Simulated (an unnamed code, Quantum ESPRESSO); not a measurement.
### Evanescent states of SrTiO3, cubic perovskite type, lattice constant set to 3.726 Å

Symmetry: Pm-3m, No. 221, cubic system. The conventional cell has a = 3.726 Å, b = 3.726 Å, c = 3.726 Å, α = 90.00°, β = 90.00°, γ = 90.00°. Nearest to Sr lie 12 O at 2.63 Å. Nearest to O lie 2 Ti at 1.86 Å and 4 Sr at 2.63 Å. Ti has 6 O at 1.86 Å nearest. Farther neighbours and most contacts between anions are not listed.

```yaml
method: plane-wave DFT, LDA, PseudoDojo norm-conserving pseudopotentials (and 2 further levels or steps)
program: Quantum ESPRESSO 7.5 and the unnamed code
settings_of_one_run: cutoff 76 Ry, fixed occupations, nbnd 24, SCF threshold 1.00e-9 Ry, dojo-sr-lda-0.4.1-standard potentials, 6×6×6 k-mesh, mpi ranks 2, pools 2, omp threads 1
notes: A semilocal gap is too small, often by a third to a half and by more in narrow-gap crystals, so real barriers decay faster. Spin-orbit coupling is left out; depending on the atoms that carry the levels of interest, it can split and shift them by tens to hundreds of meV.
gap_on_the_scf_mesh: 2.04 eV
smallest_kappa_at_mid_gap_among_the_four_k_points_at_the_zone_centre: 0.240 Å⁻¹
peak_of_the_smallest_kappa_in_the_stop_band_at_the_zone_centre: 0.240 Å⁻¹
peak_of_the_smallest_kappa_in_the_stop_band_at_1_over_2_0: 0.282 Å⁻¹
peak_of_the_smallest_kappa_in_the_stop_band_at_1_over_2_1_over_2: 0.357 Å⁻¹
peak_of_the_smallest_kappa_in_the_stop_band_at_1_over_4_0: 0.267 Å⁻¹
energy_of_the_peak_at_the_zone_centre_over_the_highest_filled_level: 1.02 eV
peak_at_the_zone_centre_by_dft: 0.239 Å⁻¹
```

With a gap of 2.04 eV on the mesh, the smallest κ at mid-gap among the four k points, at the zone centre is 0.240 Å⁻¹ (LDA, PseudoDojo norm-conserving). For a barrier with the Fermi level at mid-gap the slowest state found, at the zone centre, loses a factor of ten in probability every 4.8 Å or so.

Wall times in the study that this comes from, which may hold more runs than are used here (LDA, SrTiO3, 5 atoms), on shared hosts:

| program | run | k-mesh | cutoff | hardware | wall time |
| --- | --- | --- | --- | --- | --- |
| unnamed code | SCF and transmission | 6×6×6 | 420 eV | 2 threads of Intel Xeon 6975P-C (Granite Rapids) | 11 s |

Each time is that of one step. Some steps read the files of earlier runs, which need not all be listed here.

[Logs are printed without paths, hosts, clocks, repeated set-up lines and the standing remarks that a program may print on its own settings, such as how far it seeks lower states.]

[Hosts, paths, dates, database ids (printed as entryN), source tags and the programs' standing remarks are cut or masked in the printed files.]

[Maps of the electrostatic potential energy from the unnamed code leave out the sawtooth potential of an applied field or a dipole correction, so their vacuum need not be flat; planar profiles and work functions include it.]
